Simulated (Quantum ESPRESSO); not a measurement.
# Energy and gap at +3 % biaxial strain: honeycomb ZnO, 1 layer

**Set-up.** Quantum ESPRESSO 7.5 driven by ASE, PBE, GBRV ultrasoft, ESM (bc1); atomic heights clamped; cell area 9.304 Å² at zero strain.

| strain (%) | energy (meV a cell) | gap on the mesh (eV) |
| --- | --- | --- |
| −3 | 95.58 | 1.685 |
| −1.5 | 25.29 | 1.697 |
| 0 | 0.00 | 1.694 |
| +1.5 | 13.32 | 1.676 |

**Question.** What are energy and gap at +3 %, and how stiff is the sheet?

By hand: About zero, E'' = (25.29 + 13.32 − 2 × 0.00)/1.5² = 17.16 meV per %² and E' = (13.32 − 25.29)/3 = −3.99 meV per %. With E = A K ε², where K = (C11 + C22)/2 + C12 (C11 + C12 for a hexagonal sheet), K = 17.16 × 10/(2 × 9.304) × 16.02 = 148 N/m. The parabola gives E(+3 %) = 0.00 + 3 × (−3.99) + 4.5 × 17.16 = 65.2 meV. Continuing the last slope, the gap is 2 × 1.676 − 1.694 = 1.658 eV.

What the calculation gave: E = 59.9 meV and the gap 1.646 eV. The parabola misses by +5.4 meV, too high, since bonds soften under tension. The gap's line misses by +0.012 eV.

**Limits.** Clamped heights stiffen sheets with several planes. Semilocal gap, no spin-orbit coupling.

Cost of the run (Quantum ESPRESSO, whole script of 5 runs, PBE, ZnO, k-mesh 12×12×1, cutoff 40 Ry): 92 s of wall time on 2 MPI ranks of Intel Xeon Platinum 8488C (Sapphire Rapids), shared host.
